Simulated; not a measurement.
# The stack of Zr2CF2 MXene under 2H-MoSe2, shifted by two thirds of the diagonal between two gates, part 3 of 3

Aim: screening and gap of the neutral stack of Zr2CF2 MXene under 2H-MoSe2, shifted by two thirds of the diagonal between oppositely charged gates.

Plane-wave DFT, PBE-D3(BJ), built-in PAW (the session's first sound run).

So far. Step 6 (Gated layer, displacement field 2.71 V/nm): Of the bands kept, 2 cross the Fermi level on this path.

## 7. Gated layer, displacement field 3.62 V/nm

File input.yaml:

```yaml
crystal:
  lattice:
    - [3.2825249796, 0.0, 0.0]
    - [-1.6412624898, 2.8427500209, 0.0]
    - [0.0, 0.0, 52.238887841]
  atoms:
    - { symbol: F, position: [0.3333333333, 0.6666666667, 0.3924279564] }
    - { symbol: Zr, position: [0.6666666667, 0.3333333333, 0.4179923122] }
    - { symbol: C, position: [0.0, 0.0, 0.4415705708] }
    - { symbol: Zr, position: [0.3333333333, 0.6666666667, 0.4651488442] }
    - { symbol: F, position: [0.6666666667, 0.3333333333, 0.4904540381] }
    - { symbol: Se, position: [0.0, 0.0, 0.543524934] }
    - { symbol: Mo, position: [0.6666666667, 0.3333333333, 0.5755166346] }
    - { symbol: Se, position: [0.0, 0.0, 0.6075720436] }
  periodic: [true, true, false]
  symmetry: { detect: true }
kpoints:
  mp_grid: { grid: [24, 24, 1] }
  band_path:
    path: [[0, 0, 0], [0.5, 0, 0], [0.33333333, 0.33333333, 0], [0, 0, 0]]
    npoints: 16
hamiltonian:
  xc: pbe
  dispersion: d3bj
scf:
  occupations: { method: fermi_dirac, width: 0.05 }
  convergence: { dr2_threshold: 1.0e-10 }
output:
  forces: true
  eigenvalues: true
  dos: { projected: true, e_range: [-3, 3], de: 0.01 }
  write_potential: true
  write_density: true
  volumetric_format: npy
  elf: true
external_charges:
  - { charge: 0, barrier: 10, axis: 3, height: 34.239, sigma: 0.25 }
  - { charge: -0.018663, axis: 3, height: 35.739, sigma: 0.33 }
  - { charge: 0, barrier: 10, axis: 3, height: 18.0, sigma: 0.25 }
  - { charge: 0.018663, axis: 3, height: 16.5, sigma: 0.33 }
```

Launch:

```sh
$ dft run input.yaml --threads 4 --pin off --max-ram 6144MiB --backend cpu --events-out ev --progress --plain --runs-dir out
```

Numbers of over 12 decimals in the logs are rounded to 6 here.

Output:

```text
[...]
Crystal: 8 atoms, lattice volume = 487.462 Å³
Basis set: ecut = 420 eV, 9691 PW (Γ), exchange–correlation on 48×48×720 points (8 copies of the dense FFT grid, shifted against one another)
Bands: 53, of which v1, the nominal top of the filled ones, is band 44 counted from 1 (43 counted from 0)
Symmetry: 6 space group operations
[...]
k-points: 61 of 576 (time reversal used)
[...]
--- Band table (eV; the first three rows and the last of 61) ---
  k-point 0: bands = [... 40 lower, -5.7814, -5.7814, -4.9900, -3.7729, -3.7729, -3.5492, -2.0026, -1.7564, ... 5 higher]
  k-point 1: bands = [... 40 lower, -5.8233, -5.7294, -4.9958, -3.8404, -3.7354, -3.5356, -1.9579, -1.8391, ... 5 higher]
  k-point 2: bands = [... 40 lower, -5.9410, -5.6442, -5.0189, -4.0307, -3.6242, -3.4795, -2.0489, -1.9520, ... 5 higher]
  k-point 60: bands = [... 40 lower, -7.3481, -6.8601, -4.6741, -3.5356, -3.1185, -2.7348, -2.7009, -2.1431, ... 5 higher]
[key lines of the parts left out:]
SCF converged after 20 iterations
Free energy (F): -26139.515479 eV
Fermi energy:    -3.932181 eV
```

Wall time 2.2 min (4 threads of Arm Neoverse V1, shared host); peak memory 1.8 GiB; 8.7 min of CPU time.

Running mean over a fixed 2.8 Å (it still follows the layers) of the planar mean; beyond a gate it holds the 10 eV model barrier. The electron's electrostatic potential energy less the Fermi level by z:

| z (Å) | electron's electrostatic potential energy less the Fermi level (eV) |
| --- | --- |
| 4 | 12.5 |
| 5 | 12.5 |
| 6 | 12.5 |
| 7 | 12.5 |
| 8 | 12.5 |
| 9 | 12.5 |
| 10 | 12.5 |
| 11 | 12.5 |
| 12 | 12.5 |
| 13 | 12.5 |
| 14 | 12.5 |
| 15 | 12.5 |
| 16 | 12.6 |
| 17 | 11.4 |
| 18 | 8.04 |
| 19 | 3.61 |
| 20 | -1.73 |
| 21 | -8.69 |
| 22 | -11.3 |
| 23 | -12.5 |
| 24 | -11.4 |
| 25 | -9.20 |
| 26 | -2.49 |
| 27 | -0.365 |
| 28 | -2.44 |
| 29 | -8.71 |
| 30 | -10.0 |
| 31 | -9.20 |
| 32 | -2.93 |
| 33 | 1.78 |
| 34 | 8.45 |
| 35 | 12.8 |
| 36 | 15.2 |
| 37 | 15.3 |
| 38 | 15.3 |
| 39 | 15.3 |
| 40 | 15.3 |
| 41 | 15.3 |
| 42 | 15.3 |
| 43 | 15.3 |
| 44 | 15.3 |
| 45 | 15.3 |
| 46 | 15.3 |
| 47 | 15.3 |
| 48 | 15.3 |

There is no gap.

## 8. Gated layer, displacement field -1.81 V/nm

input.yaml: that of step 7 with these lines changed.

```diff
@@ -37,4 +37,4 @@
   - { charge: 0, barrier: 10, axis: 3, height: 34.239, sigma: 0.25 }
-  - { charge: -0.018663, axis: 3, height: 35.739, sigma: 0.33 }
+  - { charge: 0.009331, axis: 3, height: 35.739, sigma: 0.33 }
   - { charge: 0, barrier: 10, axis: 3, height: 18.0, sigma: 0.25 }
-  - { charge: 0.018663, axis: 3, height: 16.5, sigma: 0.33 }
+  - { charge: -0.009331, axis: 3, height: 16.5, sigma: 0.33 }
```

Output:

```text
[...]
Crystal: 8 atoms, lattice volume = 487.462 Å³
Basis set: ecut = 420 eV, 9691 PW (Γ), exchange–correlation on 48×48×720 points (8 copies of the dense FFT grid, shifted against one another)
Bands: 53, of which v1, the nominal top of the filled ones, is band 44 counted from 1 (43 counted from 0)
Symmetry: 6 space group operations
[...]
k-points: 61 of 576 (time reversal used)
[...]
--- Band table (eV; the first three rows and the last of 61) ---
  k-point 0: bands = [... 40 lower, -6.3739, -6.3739, -5.5809, -3.6749, -3.6749, -3.4484, -2.3485, -2.3485, ... 5 higher]
  k-point 1: bands = [... 40 lower, -6.4159, -6.3222, -5.5867, -3.7420, -3.6374, -3.4350, -2.4313, -2.3101, ... 5 higher]
  k-point 2: bands = [... 40 lower, -6.5337, -6.2374, -5.6101, -3.9317, -3.5261, -3.3793, -2.6237, -2.5422, ... 5 higher]
  k-point 60: bands = [... 40 lower, -7.4607, -7.2499, -5.2665, -3.7095, -3.4340, -2.7827, -2.6050, -2.5842, ... 5 higher]
[key lines of the parts left out:]
SCF converged after 18 iterations
Free energy (F): -26139.529927 eV
Fermi energy:    -3.837133 eV
```

It took 2 min on 4 threads; peak memory 1.8 GiB; 7.9 min of CPU time.

The density of states has structure finer than the step of the table below, so its rows give means over 0.1 eV, whole bins alone (the curve runs from -3 to 1.99 eV). Peaks (eV: height): -2.17: 5.61, 0.40: 7.60, 0.55: 11.9, 0.82: 9.86, 0.94: 7.12, 1.21: 7.18, 1.59: 4.78.

The density of states by energy, zero at the Fermi level; means over each step:

| energy (eV) | density of states (states/eV a cell) |
| --- | --- |
| -2.9 | 3.13 |
| -2.8 | 2.10 |
| -2.7 | 2.50 |
| -2.6 | 2.24 |
| -2.5 | 2.07 |
| -2.4 | 2.99 |
| -2.3 | 2.86 |
| -2.2 | 3.14 |
| -2.1 | 3.82 |
| -2.0 | 3.82 |
| -1.9 | 3.53 |
| -1.8 | 3.87 |
| -1.7 | 2.35 |
| -1.6 | 1.76 |
| -1.5 | 1.49 |
| -1.4 | 0.906 |
| -1.3 | 0.884 |
| -1.2 | 0.917 |
| -1.1 | 0.952 |
| -1.0 | 0.983 |
| -0.9 | 1.02 |
| -0.8 | 1.07 |
| -0.7 | 1.19 |
| -0.6 | 1.54 |
| -0.5 | 1.22 |
| -0.4 | 0.970 |
| -0.3 | 0.707 |
| -0.2 | 0.642 |
| -0.1 | 0.997 |
| 0.0 | 1.36 |
| 0.1 | 1.61 |
| 0.2 | 3.36 |
| 0.3 | 4.82 |
| 0.4 | 6.14 |
| 0.5 | 7.72 |
| 0.6 | 2.81 |
| 0.7 | 3.87 |
| 0.8 | 6.27 |
| 0.9 | 6.96 |
| 1.0 | 6.40 |
| 1.1 | 4.69 |
| 1.2 | 5.48 |
| 1.3 | 4.40 |
| 1.4 | 3.65 |
| 1.5 | 3.40 |
| 1.6 | 3.12 |
| 1.7 | 2.56 |
| 1.8 | 2.22 |
| 1.9 | 2.39 |

There is no gap.

## 9. The series together

This step: plane-wave DFT, PBE-D3(BJ), built-in PAW; response to a displacement field between two gates.

The potential behind each gate is read from every run and counted from the uncharged case.

This step gave:

- electrostatic distance between the gates: 8.220 Å
- geometric distance between the gates: 19.24 Å

Electron's potential behind the upper gate less behind the lower, less the value without field. The step of the electron's potential energy between the gates by displacement field D/eps0:

| displacement field D/eps0 (V/nm) | step of the electron's potential energy between the gates (eV) |
| --- | --- |
| -1.81 | -1.39 |
| 0.00 | 0 |
| 0.90 | 0.756 |
| 1.81 | 1.52 |
| 2.71 | 2.29 |
| 3.62 | 3.06 |

By hand: 3.62 V/nm over the 19.24 Å between the sheets would give 6.96 V in vacuum; the run has 3.06 V, as over 8.45 Å.

## 10. The same run with other settings

This step: plane-wave DFT, PBE-D3(BJ), built-in PAW.

A run with a changed input: it repeats the earlier run at 0.905 V/nm with scf.occupations.method from fermi_dirac to cold and scf.occupations.width from 0.05 to 0.15.

input.yaml, the sections that differ from step 8:

```yaml
scf:
  occupations: { method: cold, width: 0.15 }
  convergence: { dr2_threshold: 1.0e-10 }
output:
  forces: true
  eigenvalues: true
  write_potential: true
  write_density: true
  volumetric_format: npy
external_charges:
  - { charge: 0, barrier: 10, axis: 3, height: 34.239, sigma: 0.25 }
  - { charge: -0.004666, axis: 3, height: 35.739, sigma: 0.33 }
  - { charge: 0, barrier: 10, axis: 3, height: 18.0, sigma: 0.25 }
  - { charge: 0.004666, axis: 3, height: 16.5, sigma: 0.33 }
# crystal, kpoints, hamiltonian: as in step 8
```

Output:

```text
[...]
Crystal: 8 atoms, lattice volume = 487.462 Å³
Basis set: ecut = 420 eV, 9691 PW (Γ), exchange–correlation on 48×48×720 points (8 copies of the dense FFT grid, shifted against one another)
Bands: 53, of which v1, the nominal top of the filled ones, is band 44 counted from 1 (43 counted from 0)
Symmetry: 6 space group operations
[...]
k-points: 61 of 576 (time reversal used)
[...]
SCF iter   1: F=—  HF=-26146.798694 eV  |F-HF|=—  |Δ(HF+E_count)|=         —  Δρ=5.92e-2  dr2=1.47e2  ethr=3.10e-3  ⟨swp⟩=11.4  Hψ=20663  notcnv=0
[...]
SCF iter  21: F=-26139.532800 eV  HF=-26139.532800 eV  |F-HF|=1.71e-10  |Δ(HF+E_count)|=   7.76e-9  S|Δr|=    0.00e0  Δρ=9.82e-8  dr2=6.45e-11  ethr=1.00e-12  ⟨swp⟩=24.2  Hψ=34127  notcnv=0
SCF 1 converged in 21 iterations: F = -26139.532800 eV  dr2 = 6.45e-11
[...]
SCF converged after 21 iterations
Stability not checked: this state was not tested for a lower state beside it, because cold or Methfessel-Paxton smearing, or corrected tetrahedra, fill the levels in a way that the test cannot read (fill_not_monotonic; see scf.lower_state_search)
Free energy (F): -26139.532800 eV
[...]
Internal energy: -26139.531068 eV  (E = F + TS)
E sigma→0 (E₀):  -26139.532223 eV
Entropy (-TS):   -0.001732 eV (-0.216 meV/atom)
Fermi energy:    -3.838410 eV
[...]
--- Forces (eV/Å), atoms and charges each counted from 1 ---
  atom   1  F      0.00000000     0.00000000    -0.03659326
  atom   2  Zr     0.00000000     0.00000000     0.06046718
  atom   3  C     -0.00000000     0.00000000    -0.00583712
  atom   4  Zr     0.00000000    -0.00000000     0.01558573
  atom   5  F      0.00000000    -0.00000000    -0.02187652
  atom   6  Se     0.00000000    -0.00000000     0.00464583
  atom   7  Mo     0.00000000     0.00000000    -0.02230854
  atom   8  Se     0.00000000    -0.00000000    -0.11283776
  external charge   1     0.00000000     0.00000000     0.13180899
  external charge   2     0.00000000     0.00000000    -0.00021186
  external charge   3     0.00000000     0.00000000    -0.01305275
  external charge   4     0.00000000     0.00000000     0.00021088
  max |Σ_I F_I| component, the external charges' with the atoms': 8.16e-7 eV/Å
--- Band table (eV; the first three rows and the last of 61) ---
  k-point 0: bands = [... 40 lower, -6.1139, -6.1139, -5.3200, -3.6839, -3.6839, -3.4597, -2.0867, -2.0867, ... 5 higher]
  k-point 1: bands = [... 40 lower, -6.1558, -6.0611, -5.3260, -3.7512, -3.6463, -3.4462, -2.1702, -2.0482, ... 5 higher]
  k-point 2: bands = [... 40 lower, -6.2735, -5.9746, -5.3496, -3.9413, -3.5351, -3.3903, -2.3640, -2.2825, ... 5 higher]
  k-point 60: bands = [... 40 lower, -7.2610, -7.1926, -5.0064, -3.4505, -3.4457, -2.6665, -2.6134, -2.4491, ... 5 higher]
```

Run time: 2.1 min. Hardware: 4 threads; peak memory 1.6 GiB; 8.1 min of CPU time.

This step gave:

* energy at zero smearing: -26139.5322 eV
* potential beyond the upper barrier and gate, less the barrier, from the Fermi level: 4.101 eV

The electronic bands at the labelled points (eV, zero at the Fermi level):

| point | band 41 | band 42 | band 43 | band 44 | band 45 | band 46 | band 47 | band 48 |
| --- | --- | --- | --- | --- | --- | --- | --- | --- |
| Γ | -2.28 | -2.28 | -1.48 | 0.15 | 0.15 | 0.38 | 1.75 | 1.75 |
| halfway | -2.55 | -2.52 | -2.00 | -1.26 | 0.66 | 1.09 | 1.12 | 1.38 |
| M | -3.06 | -2.19 | -1.90 | -1.78 | 0.80 | 1.20 | 2.17 | 2.44 |
| halfway | -3.42 | -3.13 | -1.41 | -1.07 | 0.73 | 1.48 | 1.78 | 1.87 |
| K | -3.42 | -3.35 | -1.17 | 0.39 | 0.39 | 1.17 | 1.23 | 1.39 |
| halfway | -2.88 | -2.20 | -1.90 | -0.52 | -0.16 | 0.45 | 1.08 | 1.18 |
| Γ | -2.28 | -2.28 | -1.48 | 0.15 | 0.15 | 0.38 | 1.75 | 1.75 |

Force by atom:

| atom | x (eV/Å) | y (eV/Å) | z (eV/Å) | size |
| --- | --- | --- | --- | --- |
| F1 | 0.000 | 0.000 | -0.037 | 0.037 |
| Zr2 | 0.000 | 0.000 | 0.060 | 0.060 |
| C3 | 0.000 | 0.000 | -0.006 | 0.006 |
| Zr4 | 0.000 | 0.000 | 0.016 | 0.016 |
| F5 | 0.000 | 0.000 | -0.022 | 0.022 |
| Se6 | 0.000 | 0.000 | 0.005 | 0.005 |
| Mo7 | 0.000 | 0.000 | -0.022 | 0.022 |
| Se8 | 0.000 | 0.000 | -0.113 | 0.113 |

| quantity | this run | earlier run | difference |
| --- | --- | --- | --- |
| potential beyond the upper barrier and gate, less the barrier, from the Fermi level (eV) | 4.101 | 4.107 | -0.0055 |

Nothing in the table moves by 0.01 in its unit. The run took 21 SCF cycles against 19.

Of the bands kept, 2 cross the Fermi level on this path.

## 11. The same run with other settings: hamiltonian.hubbard

This step: plane-wave DFT, PBE-D3(BJ), built-in PAW, but for the change named below.

Another changed input: it repeats the earlier run at 0.905 V/nm with hamiltonian.hubbard to sites: [species: Mo, l: d, u_eff: 8.0], double_counting: fll.

input.yaml: that of step 10 with these lines changed.

```diff
@@ -24,4 +24,5 @@
   dispersion: d3bj
+  hubbard: { sites: [{ species: Mo, l: d, u_eff: 8.0 }], double_counting: fll }
 scf:
-  occupations: { method: cold, width: 0.15 }
+  occupations: { method: fermi_dirac, width: 0.05 }
   convergence: { dr2_threshold: 1.0e-10 }
```

Output:

```text
F: projections on atomic orbitals take those of the free atom [He] 2s2 2p5, of charge +0.00 (hamiltonian.pseudopotentials.projection_atoms); the dataset's partial waves leave at most 1.6e-8 of an orbital's norm unspanned inside its sphere
Zr: projections on atomic orbitals take those of the free atom [Ar 3d10] 4s2 4p6 4d2 5s2, of charge +0.00 (hamiltonian.pseudopotentials.projection_atoms); the dataset's partial waves leave at most 4.4e-6 of an orbital's norm unspanned inside its sphere
C: projections on atomic orbitals take those of the free atom [He] 2s2 2p2, of charge +0.00 (hamiltonian.pseudopotentials.projection_atoms); the dataset's partial waves leave at most 3.7e-9 of an orbital's norm unspanned inside its sphere
Se: projections on atomic orbitals take those of the free atom [Ar] 3d10 4s2 4p4, of charge +0.00 (hamiltonian.pseudopotentials.projection_atoms); the dataset's partial waves leave at most 2.3e-6 of an orbital's norm unspanned inside its sphere
Mo: projections on atomic orbitals take those of the free atom [Ar 3d10] 4s2 4p6 4d5 5s1, of charge +0.00 (hamiltonian.pseudopotentials.projection_atoms); the dataset's partial waves leave at most 6.0e-6 of an orbital's norm unspanned inside its sphere
[...]
Crystal: 8 atoms, lattice volume = 487.462 Å³
Basis set: ecut = 420 eV, 9691 PW (Γ), exchange–correlation on 48×48×720 points (8 copies of the dense FFT grid, shifted against one another)
Bands: 53, of which v1, the nominal top of the filled ones, is band 44 counted from 1 (43 counted from 0)
Symmetry: 6 space group operations
[...]
k-points: 61 of 576 (time reversal used)
[...]
SCF iter   1: F=—  HF=-26136.811668 eV  |F-HF|=—  |Δ(HF+E_count)|=         —  Δρ=5.91e-2  dr2=1.45e2  ethr=3.10e-3  ⟨swp⟩=12.3  Hψ=20966  notcnv=0  defer=32
[...]
SCF iter  29: F=-26129.727040 eV  HF=-26129.727040 eV  |F-HF|=2.95e-10  |Δ(HF+E_count)|=  1.89e-10  Δρ=4.20e-8  dr2=2.23e-11  ethr=1.00e-12  ⟨swp⟩=26.0  Hψ=28365  notcnv=0
SCF 1 converged in 29 iterations: F = -26129.727040 eV  dr2 = 2.23e-11
[...]
SCF converged after 29 iterations
Free energy (F): -26129.727040 eV
[...]
Internal energy: -26129.714884 eV  (E = F + TS)
E sigma→0 (E₀):  -26129.720962 eV
Entropy (-TS):   -0.012156 eV (-1.519 meV/atom)
Fermi energy:    -4.246864 eV
[...]
--- Forces (eV/Å), atoms and charges each counted from 1 ---
  atom   1  F      0.00000000     0.00000000    -0.03883178
  atom   2  Zr     0.00000000     0.00000000     0.02367312
  atom   3  C     -0.00000000     0.00000000    -0.02236749
  atom   4  Zr     0.00000000    -0.00000000     0.26954958
  atom   5  F      0.00000000    -0.00000000    -0.21693226
  atom   6  Se     0.00000000    -0.00000000     0.18689013
  atom   7  Mo     0.00000000    -0.00000000    -0.03241855
  atom   8  Se    -0.00000000    -0.00000000    -0.28880004
  external charge   1     0.00000000     0.00000000     0.13229201
  external charge   2     0.00000000     0.00000000    -0.00021183
  external charge   3     0.00000000     0.00000000    -0.01305523
  external charge   4     0.00000000     0.00000000     0.00021088
  max |Σ_I F_I| component, the external charges' with the atoms': 1.45e-6 eV/Å
--- Band table (eV; the first three rows and the last of 61) ---
  k-point 0: bands = [... 40 lower, -6.2576, -5.4950, -5.4950, -4.0734, -4.0734, -3.8396, -2.2024, -1.6633, ... 5 higher]
  k-point 1: bands = [... 40 lower, -6.2628, -5.5390, -5.4781, -4.1399, -4.0358, -3.8263, -2.1526, -1.7565, ... 5 higher]
  k-point 2: bands = [... 40 lower, -6.2802, -5.6620, -5.4598, -4.3283, -3.9246, -3.7707, -2.0938, -1.9217, ... 5 higher]
  k-point 60: bands = [... 40 lower, -7.5426, -6.7303, -4.8528, -4.4098, -3.8227, -3.0258, -2.9972, -1.9397, ... 5 higher]
Occupation matrices written to <dir>
```

Wall time 2.6 min (4 threads); peak memory 2.4 GiB.

Numbers from this step:

| Item | Value |
| --- | --- |
| energy at zero smearing | -26129.7210 eV |
| potential beyond the upper barrier and gate, less the barrier, from the Fermi level | 4.912 eV |

The electronic bands at the labelled points (eV, zero at the Fermi level):

| point | band 41 | band 42 | band 43 | band 44 | band 45 | band 46 | band 47 | band 48 |
| --- | --- | --- | --- | --- | --- | --- | --- | --- |
| Γ | -2.01 | -1.25 | -1.25 | 0.17 | 0.17 | 0.41 | 2.04 | 2.58 |
| halfway | -2.25 | -1.76 | -1.58 | -1.24 | 1.10 | 1.23 | 1.39 | 2.05 |
| M | -2.30 | -2.16 | -2.03 | -0.96 | 1.26 | 1.83 | 2.23 | 3.14 |
| halfway | -2.93 | -2.28 | -1.06 | -1.02 | 0.66 | 1.81 | 2.33 | 2.38 |
| K | -3.30 | -2.48 | -0.61 | -0.16 | 0.42 | 1.22 | 1.25 | 2.31 |
| halfway | -2.77 | -1.40 | -1.37 | -0.49 | -0.13 | 1.11 | 1.79 | 2.15 |
| Γ | -2.01 | -1.25 | -1.25 | 0.17 | 0.17 | 0.41 | 2.04 | 2.58 |

Force by atom:

| atom | x (eV/Å) | y (eV/Å) | z (eV/Å) | size |
| --- | --- | --- | --- | --- |
| F1 | 0.000 | 0.000 | -0.039 | 0.039 |
| Zr2 | 0.000 | 0.000 | 0.024 | 0.024 |
| C3 | 0.000 | 0.000 | -0.022 | 0.022 |
| Zr4 | 0.000 | 0.000 | 0.270 | 0.270 |
| F5 | 0.000 | 0.000 | -0.217 | 0.217 |
| Se6 | 0.000 | 0.000 | 0.187 | 0.187 |
| Mo7 | 0.000 | 0.000 | -0.032 | 0.032 |
| Se8 | 0.000 | 0.000 | -0.289 | 0.289 |

| quantity | this run | earlier run | difference |
| --- | --- | --- | --- |
| potential beyond the upper barrier and gate, less the barrier, from the Fermi level (eV) | 4.912 | 4.107 | 0.80 |

It moves by +0.805 eV.

Of the bands kept, 2 cross the Fermi level on this path.

## 12. Summary of results

```
gap with uncharged gates                 : none
electrostatic distance between the gates : 8.22 Å
geometric distance between the gates     : 19.2 Å
gap at 3.62 V/nm                         : none
```

In words: The stack has no gap, with or without a field of 3.6 V/nm. The layers screen the field: the voltage is that of a vacuum gap 11.0 Å narrower than the real distance. The gates are charged sheets behind model barriers, not atoms. Gaps are the smaller of those on the path and on the mesh; band edges between these points would make them smaller still. The main runs have no spin polarisation; a magnetic state could lie lower and would change these results. Spin-orbit coupling is left out, which matters for the bands of elements this heavy. The MXene's terminations sit over the metal atoms of its far layer; the site over carbon or nitrogen, which some compounds prefer, was not run.

[Logs are printed without paths, hosts, clocks, repeated set-up lines and the standing remarks that a program may print on its own settings, such as how far it seeks lower states.]

[Hosts, paths, dates, database ids (printed as entryN), source tags and the programs' standing remarks are cut or masked in the printed files.]

[Maps of the electrostatic potential energy from the program leave out the sawtooth potential of an applied field or a dipole correction, so their vacuum need not be flat; planar profiles and work functions include it.]
